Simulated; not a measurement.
## Li2TeH2O (built on the sites of a database entry of LiHO): following an unstable mode

Which phase does Li2TeH2O (built on the sites of a database entry of LiHO) fall into along its unstable mode, and how much energy does it gain?

Method: DFT PBEsol, scalar-relativistic, plane waves, PAW.

The structure was built from a prototype and need not be the compound's stable phase.

## (1) Set-up

It takes space group P4mm (No. 99, tetragonal). The conventional cell has a = 4.245 Å, b = 4.245 Å, c = 4.281 Å, α = 90.00°, β = 90.00°, γ = 90.00°. Li has 2 O at 2.14 Å and 4 H at 2.25 to 2.48 Å and 2 Te at 2.81 Å nearest. Nearest to H lie 1 O at 0.98 Å. Nearest to H lie 1 Te at 1.69 Å. Nearest to O lie 1 H at 0.98 Å and 4 Li at 2.14 Å. Nearest to Te lie 2 H at 1.69 to 2.59 Å and 4 Li at 2.81 Å. Farther neighbours and most contacts between anions are not listed.

Coordinates:

```cif
data_structure
_symmetry_space_group_name_H-M 'P 1'
_symmetry_Int_Tables_number 1
_cell_length_a 4.2448
_cell_length_b 4.2448
_cell_length_c 4.2806
_cell_angle_alpha 90.000
_cell_angle_beta 90.000
_cell_angle_gamma 90.000
_cell_volume 77.13
loop_
_atom_site_label
_atom_site_type_symbol
_atom_site_fract_x
_atom_site_fract_y
_atom_site_fract_z
_atom_site_occupancy
Li1 Li 0.00000 0.00000 0.14645 1
Li2 Li 0.50000 0.50000 0.14645 1
H3 H 0.00000 0.50000 0.44788 1
H4 H 0.50000 0.00000 0.32317 1
O5 O 0.00000 0.50000 0.21859 1
Te6 Te 0.50000 0.00000 0.71746 1
```

## (2) Response at finite wavevector

The cell comes from relaxations at this level that are not shown. Stability and thermal properties need the whole zone. Linear response on a 4×4×4 q mesh gives force constants as far as a supercell of that size would.

Input file input.yaml:

```yaml
crystal:
  lattice:
    - [4.244766006, 0.0, 0.0]
    - [0.0, 4.244766006, 0.0]
    - [0.0, 0.0, 4.2805578995]
  atoms:
    - { symbol: Li, position: [0.0, 0.0, 0.1464530351] }
    - { symbol: Li, position: [0.5, 0.5, 0.1464530351] }
    - { symbol: H, position: [0.0, 0.5, 0.4478791557] }
    - { symbol: H, position: [0.5, 0.0, 0.323172483] }
    - { symbol: O, position: [0.0, 0.5, 0.2185863985] }
    - { symbol: Te, position: [0.5, 0.0, 0.7174558926] }
kpoints:
  mp_grid: { grid: [8, 8, 8] }
hamiltonian:
  xc: pbesol
scf:
  occupations: { method: gaussian, width: 0.01 }
output:
  eigenvalues: true
phonons:
  method: dfpt
  qmesh: [4, 4, 4]
  temperatures: { t_max: 1000, t_step: 50 }
  qpath:
    path:
      - [[0.0, 0.0, 0.0], [0.0, 0.5, 0.0], [0.5, 0.5, 0.0], [0.0, 0.0, 0.0], [0.0, 0.0, 0.5], [0.0, 0.5, 0.5], [0.5, 0.5, 0.5], [0.0, 0.0, 0.5]]
      - [[0.0, 0.5, 0.0], [0.0, 0.5, 0.5]]
      - [[0.5, 0.5, 0.0], [0.5, 0.5, 0.5]]
    npoints: 10
```

Command:

```
$ dft run input.yaml --threads 8 --pin off --max-ram 14336MiB --backend cpu --events-out ev --progress --plain --runs-dir out
```

Numbers of over 12 decimals in the logs are rounded to 6 here.

The log of the run:

```text
Warning: phonons: the dynamical matrix that this run interpolates holds no multipole term above the dipole-dipole one, and a site of this crystal is no centre of inversion, so its interpolated transverse optical and acoustic branches and sound speeds can stay off near Gamma, and the density of states and the thermodynamics with them. What a run solves at a wave vector of phonons.qpoints, Gamma apart, where the deck admits one, is free of this, and under fd what a larger phonons.supercell samples
Engine: dft, x86_64-unknown-linux-gnu
Pseudopotentials: kind: paw
Pseudopotential: Li, paw, valence charge 3, recommended cutoff 420 eV (normal), Li.paw
Pseudopotential: H, paw, valence charge 1, recommended cutoff 420 eV (normal), H.paw
Pseudopotential: O, paw, valence charge 6, recommended cutoff 420 eV (normal), O.paw
Pseudopotential: Te, paw, valence charge 16, recommended cutoff 420 eV (normal), Te.paw
Functional definition: PBEsol
  exchange = pbesol_x
  correlation = pbesol_c
Crystal: 6 atoms, lattice volume = 77.127 Å³
Basis set: ecut = 420 eV, 1511 PW (Γ), exchange–correlation on 60×60×60 points (8 copies of the dense FFT grid, shifted against one another)
Bands: 21, of which v1, the nominal top of the filled ones, is band 15 counted from 1 (14 counted from 0)
Symmetry: 8 space group operations
k-points: 75 of 512 (time reversal used)
Non-local potential: Li, projectors of the file, l = 0: 3, l = 1: 2, l = 2: 1
Non-local potential: H, projectors of the file, l = 0: 2, l = 1: 1
Non-local potential: O, projectors of the file, l = 0: 2, l = 1: 2, l = 2: 1
Non-local potential: Te, projectors of the file, l = 0: 2, l = 1: 2, l = 2: 2, l = 3: 2
PAW form: soft (Blöchl's): semilocal exchange-correlation on the pseudo side does not see the compensation charge
PAW frozen core: O, regenerated for the run's functional, and the local potential with it (the file was generated under x = pbe(κ = 0.804, μ = 0.219515), c = pbe(β = 0.066725))
PAW frozen core: Te, regenerated for the run's functional, and the local potential with it (the file was generated under x = pbe(κ = 0.804, μ = 0.219515), c = pbe(β = 0.066725))
PAW one-centre angular grid: Li, 110 points (default); XC on 64 Gauss nodes
PAW one-centre angular grid: H, 110 points (default); XC on 64 Gauss nodes
PAW one-centre angular grid: O, 110 points (default); XC on 64 Gauss nodes
PAW one-centre angular grid: Te, 590 points (default); XC on 64 Gauss nodes
Initial density: superposition of atomic densities (neutral atoms: chi_scale 0, normalization atom), corrected by the library's trained network
Initial wavefunctions: pseudopotential atomic-orbital guess
Functional: x = pbesol(κ = 0.804, μ = 0.123457), c = pbesol(β = 0.046)
SCF iter   1: F=—  HF=-7902.180484 eV  |F-HF|=—  |Δ(HF+E_count)|=         —  Δρ=7.31e-3  dr2=4.01e-2  ethr=1.77e-3  ⟨swp⟩=7.0  Hψ=8764  notcnv=0
preconditioner: auto → Resta (q_TF=auto, 2.331 Å⁻¹)  ε∞=3.4  [insulator: Δε(μ)=0.292 eV  Ē_g=10.190 eV  σ=0.010 eV  W_gap=1.00  n_scr=18 (ndim 8)  ℏωp=15.8 eV  f_vac=0.010  D(μ)=0.00/eV (n_scr^D=0)  ε∞_Penn≈3.4]
SCF iter   2: F=—  HF=-7902.168207 eV  |F-HF|=—  |Δ(HF+E_count)|=   1.23e-2  Δρ=2.82e-3  dr2=7.66e-3  ethr=1.34e-4  ⟨swp⟩=2.3  Hψ=2735  notcnv=0  defer=111
SCF iter   3: F=—  HF=-7902.166177 eV  |F-HF|=—  |Δ(HF+E_count)|=   2.03e-3  Δρ=1.70e-3  dr2=1.88e-3  ethr=2.55e-5  ⟨swp⟩=2.9  Hψ=2452  notcnv=0  defer=116
SCF iter   4: F=—  HF=-7902.165813 eV  |F-HF|=—  |Δ(HF+E_count)|=   3.64e-4  Δρ=3.81e-4  dr2=1.34e-4  ethr=6.26e-6  ⟨swp⟩=2.0  Hψ=2387  notcnv=0  defer=116
SCF iter   5: F=—  HF=-7902.165838 eV  |F-HF|=—  |Δ(HF+E_count)|=   2.45e-5  Δρ=1.41e-4  dr2=1.47e-5  ethr=4.47e-7  ⟨swp⟩=2.0  Hψ=2508  notcnv=0  defer=116
SCF iter   6: F=—  HF=-7902.165832 eV  |F-HF|=—  |Δ(HF+E_count)|=   5.67e-6  Δρ=4.42e-5  dr2=1.01e-6  ethr=4.91e-8  ⟨swp⟩=2.0  Hψ=2434  notcnv=0  defer=116
SCF iter   7: F=—  HF=-7902.165834 eV  |F-HF|=—  |Δ(HF+E_count)|=   1.98e-6  Δρ=8.64e-6  dr2=6.34e-8  ethr=3.35e-9  ⟨swp⟩=2.0  Hψ=2436  notcnv=0  defer=116
SCF iter   8: F=—  HF=-7902.165834 eV  |F-HF|=—  |Δ(HF+E_count)|=   5.54e-9  Δρ=2.50e-6  dr2=4.50e-9  ethr=2.11e-10  ⟨swp⟩=2.0  Hψ=2434  notcnv=0  defer=116
SCF iter   9: F=—  HF=-7902.165834 eV  |F-HF|=—  |Δ(HF+E_count)|=  8.28e-10  Δρ=1.00e-6  dr2=6.75e-10  ethr=1.50e-11  ⟨swp⟩=2.0  Hψ=2422  notcnv=0  defer=116
SCF iter  10: F=—  HF=-7902.165834 eV  |F-HF|=—  |Δ(HF+E_count)|=  2.23e-10  Δρ=1.53e-7  dr2=2.00e-11  ethr=2.25e-12  ⟨swp⟩=2.0  Hψ=2434  notcnv=0  defer=116
[...]
SCF 1 converged in 11 iterations: F = -7902.165834 eV  dr2 = 1.15e-12
  greatest PAW one-centre occupation: 1.000 electrons in one spin orbital (limit 2), on the Li atom at site 1 (counted from 0), in its partial waves of l = 0
Initial density: read from a saved state, or passed on in memory by an earlier SCF of this step, an earlier step, the calling program or the single point that the run made first
[...]
eigensolver tolerance schedule: the retry pair's looser diagonalisation over-reported the residual by 119572.28 of it (diagonalisation noise at an unbounded share of the residual, at the tolerance the schedule requests for it); recorded, not acted on — ethr = c·dr2/N_el stays at c = 1.0e-1
preconditioner: auto → Resta (q_TF=auto, 2.331 Å⁻¹)  ε∞=3.4  [insulator: Δε(μ)=0.185 eV  Ē_g=10.201 eV  σ=0.010 eV  W_gap=1.00  n_scr=18 (ndim 8)  ℏωp=15.8 eV  f_vac=0.007  D(μ)=0.00/eV (n_scr^D=0)  ε∞_Penn≈3.4]
[...]
SCF iter   5: F=—  HF=-7902.165834 eV  |F-HF|=—  |Δ(HF+E_count)|=  1.46e-11  Δρ=1.61e-7  dr2=1.90e-11  ethr=1.00e-12  ⟨swp⟩=1.0  Hψ=1575  notcnv=0
SCF iter   6: F=-7902.165834 eV  HF=-7902.165834 eV  |F-HF|=9.09e-13  |Δ(HF+E_count)|=  4.55e-12  Δρ=7.47e-8  dr2=3.92e-12  ethr=1.00e-12  ⟨swp⟩=2.4  Hψ=3058  notcnv=0
SCF 2 converged in 6 iterations: F = -7902.165834 eV  dr2 = 3.92e-12
k-points: 170 of 512 (irreducible under 2 space group operations, time reversal used)
iter 1 solved again at ethr=1.62e-7 eV; its pass at ethr=3.10e-3 eV (dr2=4.85e-5 eV) is discarded
SCF iter   1: F=—  HF=-7902.165833 eV  |F-HF|=—  |Δ(HF+E_count)|=         —  Δρ=6.42e-7  dr2=3.31e-10  ethr=1.62e-7  ⟨swp⟩=3.0  Hψ=24127  notcnv=0  defer=672
eigensolver tolerance schedule: the retry pair's looser diagonalisation over-reported the residual by 146546.23 of it (diagonalisation noise at an unbounded share of the residual, at the tolerance the schedule requests for it); recorded, not acted on — ethr = c·dr2/N_el stays at c = 1.0e-1
[...]
ω (cm⁻¹)  modes    IR ((D/Å)²/amu)
       -311.73      2             1.2757
        156.26      2             5.6686
        157.11      1             4.4117
        188.81      1             0.0000
        203.41      2             9.7607
        293.15      1            12.8638
        368.67      2             7.2546
        680.09      2            14.0828
       1819.11      1             3.1459
       3563.96      1             0.9051
  optical modes at Γ + LO–TO along q̂ = [1.0000, 0.0000, 0.0000]:
      ω (cm⁻¹)  modes    IR ((D/Å)²/amu)
       -311.73      1             0.6378
       -307.90      1             0.2870
        156.26      1             2.8343
        157.11      1             4.4117
        170.26      1             0.1944
        188.81      1             0.0000
        203.41      1             4.8803
        260.84      1             3.5408
        293.15      1            12.8638
[...]
optical modes at Γ + LO–TO along q̂ = [0.0000, 1.0000, 0.0000]:
      ω (cm⁻¹)  modes    IR ((D/Å)²/amu)
[...]
1819.11      1             3.1459
       3563.96      1             0.9051
  optical modes at Γ + LO–TO along q̂ = [0.0000, 0.0000, 1.0000]:
      ω (cm⁻¹)  modes    IR ((D/Å)²/amu)
       -311.73      2             1.2757
        156.26      2             5.6686
        183.76      1             0.9739
        188.81      1             0.0000
        203.41      2             9.7607
        368.67      2             7.2546
        386.14      1            16.1463
        680.09      2            14.0828
       1822.82      1             3.2881
       3564.49      1             0.9182
--- Phonons (arbitrary-q DFPT): 18 irreducible q on the 4×4×4 mesh ---
  q = [0.0000, 0.0000, 0.0000] (star 1, of the zone-centre solve; hermiticity 7.47e-8, symmetrization 1.96e-13): -311.73 -311.73 -0.00 0.00 0.00 156.26 156.26 157.11 188.81 203.41 203.41 293.15 368.67 368.67 680.09 680.09 1819.11 3563.96
  q = [0.0000, 0.0000, 0.2500] (star 2, 11 solved perturbations in 1880 linear systems a pass and spin channel, the states on 200 of 512 k-point pairs; hermiticity 1.02e-7, symmetrization 2.82e-14): -219.45 -219.45 52.70 52.70 63.21 155.97 155.97 178.94 201.17 201.19 201.19 406.80 409.51 409.51 678.39 678.39 1906.67 3564.78
  q = [0.0000, 0.0000, -0.5000] (star 1, 11 solved perturbations in 1175 linear systems a pass and spin channel, the states on 125 of 512 k-point pairs; hermiticity 1.01e-7, symmetrization 2.51e-12): -118.52 -118.52 93.51 115.88 115.88 151.79 151.79 169.77 198.62 198.62 212.29 420.20 477.39 477.39 676.27 676.27 1959.57 3565.12
  q = [0.0000, 0.2500, 0.0000] (star 4, 18 solved perturbations on 200 of 512 k-point pairs; hermiticity 6.79e-8, symmetrization 2.97e-14): -301.34 -298.42 44.64 47.51 68.91 154.34 159.96 166.50 198.33 212.10 253.00 302.02 366.30 411.03 681.63 717.98 1818.22 3563.86
  q = [0.0000, 0.2500, 0.2500] (star 8, 18 solved perturbations on 320 of 512 k-point pairs; hermiticity 1.54e-7, symmetrization 3.38e-14): -209.69 -178.61 45.66 74.44 90.09 153.39 161.06 180.51 196.59 207.91 252.12 323.08 406.07 407.54 682.78 720.15 1902.37 3564.49
  q = [0.0000, 0.2500, -0.5000] (star 4, 18 solved perturbations on 200 of 512 k-point pairs; hermiticity 8.95e-8, symmetrization 7.34e-14): -115.20 -29.13 70.48 108.24 127.14 154.49 173.73 195.20 195.62 208.18 252.74 340.17 461.02 474.06 683.58 722.18 1955.46 3565.04
  q = [0.0000, -0.5000, 0.0000] (star 2, 18 solved perturbations on 125 of 512 k-point pairs; hermiticity 6.34e-8, symmetrization 3.49e-14): -296.42 -290.78 62.42 76.04 99.45 147.73 165.15 169.90 193.13 213.66 251.74 313.49 364.01 418.37 683.66 722.00 1817.61 3563.79
  q = [0.0000, -0.5000, 0.2500] (star 4, 18 solved perturbations on 200 of 512 k-point pairs; hermiticity 1.42e-7, symmetrization 3.39e-14): -199.65 -169.70 54.95 88.91 103.06 143.23 176.11 184.74 192.17 219.72 264.73 326.83 382.44 402.26 687.80 739.22 1899.50 3564.41
  q = [0.0000, -0.5000, -0.5000] (star 2, 18 solved perturbations on 125 of 512 k-point pairs; hermiticity 6.90e-8, symmetrization 3.47e-14): -112.29 29.43 41.20 116.96 138.56 157.69 191.44 191.67 203.50 220.06 281.44 361.81 404.59 470.19 691.83 751.55 1951.89 3565.11
  q = [0.2500, 0.2500, 0.0000] (star 4, 11 solved perturbations in 2960 linear systems a pass and spin channel, the states on 320 of 512 k-point pairs; hermiticity 8.70e-8, symmetrization 5.59e-13): -307.33 -284.67 53.16 56.00 88.85 107.45 165.51 187.06 187.76 231.71 276.47 305.92 346.72 436.19 683.90 701.42 1817.93 3563.72
  q = [0.2500, 0.2500, 0.2500] (star 8, 11 solved perturbations in 4736 linear systems a pass and spin channel, the states on 512 of 512 k-point pairs; hermiticity 1.82e-7, symmetrization 2.86e-13): -190.31 -154.35 57.54 65.15 98.37 121.05 175.41 184.97 189.34 229.95 272.94 311.03 375.36 418.77 682.83 711.31 1900.92 3564.29
  q = [0.2500, 0.2500, -0.5000] (star 4, 11 solved perturbations in 2960 linear systems a pass and spin channel, the states on 320 of 512 k-point pairs; hermiticity 7.38e-8, symmetrization 3.09e-14): -50.36 22.99 61.69 77.68 145.98 178.33 178.48 199.59 212.97 217.36 273.44 314.29 436.93 463.95 681.19 718.92 1953.26 3564.86
  q = [0.2500, -0.5000, 0.0000] (star 4, 18 solved perturbations on 200 of 512 k-point pairs; hermiticity 9.69e-8, symmetrization 3.78e-14): -305.74 -293.97 63.59 77.24 78.68 95.07 173.49 178.11 209.56 231.60 283.44 322.14 338.12 450.24 686.25 699.48 1817.31 3563.61
  q = [0.2500, -0.5000, 0.2500] (star 8, 18 solved perturbations on 320 of 512 k-point pairs; hermiticity 2.06e-7, symmetrization 7.18e-15): -170.92 -169.34 65.61 70.58 97.07 119.19 176.58 181.54 210.74 230.79 285.89 326.79 352.90 415.93 688.10 706.93 1899.54 3564.16
  q = [0.2500, -0.5000, -0.5000] (star 4, 18 solved perturbations on 200 of 512 k-point pairs; hermiticity 5.76e-8, symmetrization 3.53e-14): -31.62 31.18 54.51 65.65 164.98 165.30 193.07 212.79 224.84 229.13 289.34 359.57 386.47 442.94 689.04 711.88 1951.62 3564.74
  q = [-0.5000, -0.5000, 0.0000] (star 1, 11 solved perturbations in 1175 linear systems a pass and spin channel, the states on 125 of 512 k-point pairs; hermiticity 7.98e-8, symmetrization 5.82e-13): -314.05 -314.05 -19.54 64.41 82.10 82.10 181.28 181.28 237.74 254.01 254.01 324.14 363.49 473.33 687.49 687.49 1816.93 3563.48
  q = [-0.5000, -0.5000, 0.2500] (star 2, 11 solved perturbations in 1880 linear systems a pass and spin channel, the states on 200 of 512 k-point pairs; hermiticity 1.52e-7, symmetrization 2.02e-13): -169.53 -169.53 -16.50 78.51 108.61 108.61 174.60 174.60 235.81 269.07 269.07 323.15 346.37 422.26 687.01 687.01 1899.71 3563.96
  q = [-0.5000, -0.5000, -0.5000] (star 1, 11 solved perturbations in 1175 linear systems a pass and spin channel, the states on 125 of 512 k-point pairs; hermiticity 5.53e-8, symmetrization 1.62e-12): -12.33 29.95 29.95 89.28 156.73 156.73 211.92 211.92 233.58 322.17 330.72 344.58 344.58 391.42 685.72 685.72 1951.61 3564.44
  sum rule: each row above includes the acoustic sum rule's correction from the zone centre's row sums; it moved no ω² by more than (3.28 cm⁻¹)²
  mesh force constants: q→R imaginary residual 0.00e0; ASR residual 2.745e-4 → 0.000e0 eV/Å²; symmetrization residual 2.842e-14 eV/Å²
  interpolated dispersion: 94 rows × 18 modes
  density of states and harmonic sums: on the 16×16×16 q-mesh, interpolated from the force constants of a 4×4×4 supercell (with the dipole–dipole term)
  largest difference from the sums on the solved wave vectors: F 1.86e-2 eV, S 2.38e-5 and C_V 5.13e-6 eV/K
  zero-point energy: 0.584061 eV/cell   skipped modes (ω ≤ 0): 750, of them read as no rigid motion or as one in doubt: 747 (1.861e0 modes/cell left out, lowest -314.05 cm⁻¹)   left out of the sums: 1.03e-1 of the cell's modes: C_V's classical limit lies that fraction below 3 k_B per atom; for a crystal, a wire or a layer, F and S can be off by more, and a phonons.interpolated_qmesh denser along its periods is the remedy for the sampling
[key lines of the parts left out:]
SCF converged after 11 iterations
Free energy (F): -7902.165834 eV
Fermi energy:    4.713731 eV
```

The job ended after 5.8 min (8 threads of AMD EPYC 9R45, shared host; peak memory 2.1 GiB).

The column dr2 measures how far the density is from self-consistency, as an energy; F and HF (Harris–Foulkes) agree once it is small.

This step gave:

- gap on the k-mesh: 0.1849 eV
- volume per atom: 12.85 Å³
- sum-rule residual before enforcement: 2.74e-4 eV/Å²
- lowest frequency on the path: -314.1 cm⁻¹
- point group: 4mm
- highest frequency on the path or at a solved wavevector: 3565 cm⁻¹
- highest optical mode at the zone centre (no LO-TO term): 3564 cm⁻¹
- lowest optical zone-centre mode: -311.7 cm⁻¹
- lowest mode on the q mesh (acoustic modes at Γ apart): -314.1 cm⁻¹

Frequencies (cm⁻¹) solved at each irreducible wavevector; negative means imaginary. Frequencies by wavevector, by row:

```tsv
q in reciprocal lattice units	star	mode 1	mode 2	mode 3	mode 4	mode 16	mode 17	mode 18
0 0 0	1	-311.7	-311.7	0	0	680.1	1819	3564
0 0 0.25	2	-219.4	-219.4	52.7	52.7	678.4	1907	3565
0 0 -0.5	1	-118.5	-118.5	93.5	115.9	676.3	1960	3565
0 0.25 0	4	-301.3	-298.4	44.6	47.5	718	1818	3564
0 0.25 0.25	8	-209.7	-178.6	45.7	74.4	720.1	1902	3564
0 0.25 -0.5	4	-115.2	-29.1	70.5	108.2	722.2	1956	3565
0 -0.5 0	2	-296.4	-290.8	62.4	76	722	1818	3564
0 -0.5 0.25	4	-199.7	-169.7	55	88.9	739.2	1900	3564
0 -0.5 -0.5	2	-112.3	29.4	41.2	117	751.5	1952	3565
0.25 0.25 0	4	-307.3	-284.7	53.2	56	701.4	1818	3564
0.25 0.25 0.25	8	-190.3	-154.3	57.5	65.2	711.3	1901	3564
0.25 0.25 -0.5	4	-50.4	23	61.7	77.7	718.9	1953	3565
0.25 -0.5 0	4	-305.7	-294	63.6	77.2	699.5	1817	3564
0.25 -0.5 0.25	8	-170.9	-169.3	65.6	70.6	706.9	1900	3564
0.25 -0.5 -0.5	4	-31.6	31.2	54.5	65.7	711.9	1952	3565
-0.5 -0.5 0	1	-314.1	-314.1	-19.5	64.4	687.5	1817	3564
-0.5 -0.5 0.25	2	-169.5	-169.5	-16.5	78.5	687	1900	3564
-0.5 -0.5 -0.5	1	-12.3	29.9	29.9	89.3	685.7	1952	3564
```

Interpolated from a 4×4×4 q mesh, with the LO-TO term (at Γ the limit along the path; where Γ stands inside the path, tables give the limit on arrival). Phonon branches along the path, in cm⁻¹:

```tsv
point	branch 1	branch 2	branch 3	branch 4	branch 15	branch 16	branch 17	branch 18
Γ	-312	-308	0	0	680	713	1819	3564
halfway	-301	-298	45	48	682	718	1818	3564
X	-296	-291	62	76	684	722	1818	3564
halfway	-306	-294	64	77	686	700	1817	3564
M	-314	-314	-20	64	688	688	1817	3564
halfway	-307	-285	53	56	684	701	1818	3564
Γ	-312	-308	0	0	680	713	1819	3564
halfway	-220	-220	53	53	678	678	1907	3565
Z	-118	-118	94	116	676	676	1960	3565
halfway	-115	-29	70	108	684	722	1956	3565
R	-112	29	41	117	692	752	1952	3565
halfway	-32	31	54	66	689	712	1952	3565
A	-12	30	30	89	686	686	1952	3564
halfway	-50	23	62	78	681	719	1953	3565
Z	-118	-118	94	116	676	676	1960	3565
jump to X	-296	-291	62	76	684	722	1818	3564
halfway	-200	-170	55	89	688	739	1900	3564
R	-112	29	41	117	692	752	1952	3565
jump to M	-314	-314	-20	64	688	688	1817	3564
halfway	-170	-170	-16	78	687	687	1900	3564
A	-12	30	30	89	686	686	1952	3564
```

Symmetry leaves 18 wavevectors to solve. The lowest mode among them, the acoustic zeros apart, lies at q = (-0.5, -0.5, 0) and is imaginary, 314.1i cm⁻¹, so the energy falls along it.

(Continued in part 2 of 3.)

[Logs are printed without paths, hosts, clocks, repeated set-up lines and the standing remarks that a program may print on its own settings, such as how far it seeks lower states.]

[Hosts, paths, dates, database ids (printed as entryN), source tags and the programs' standing remarks are cut or masked in the printed files.]
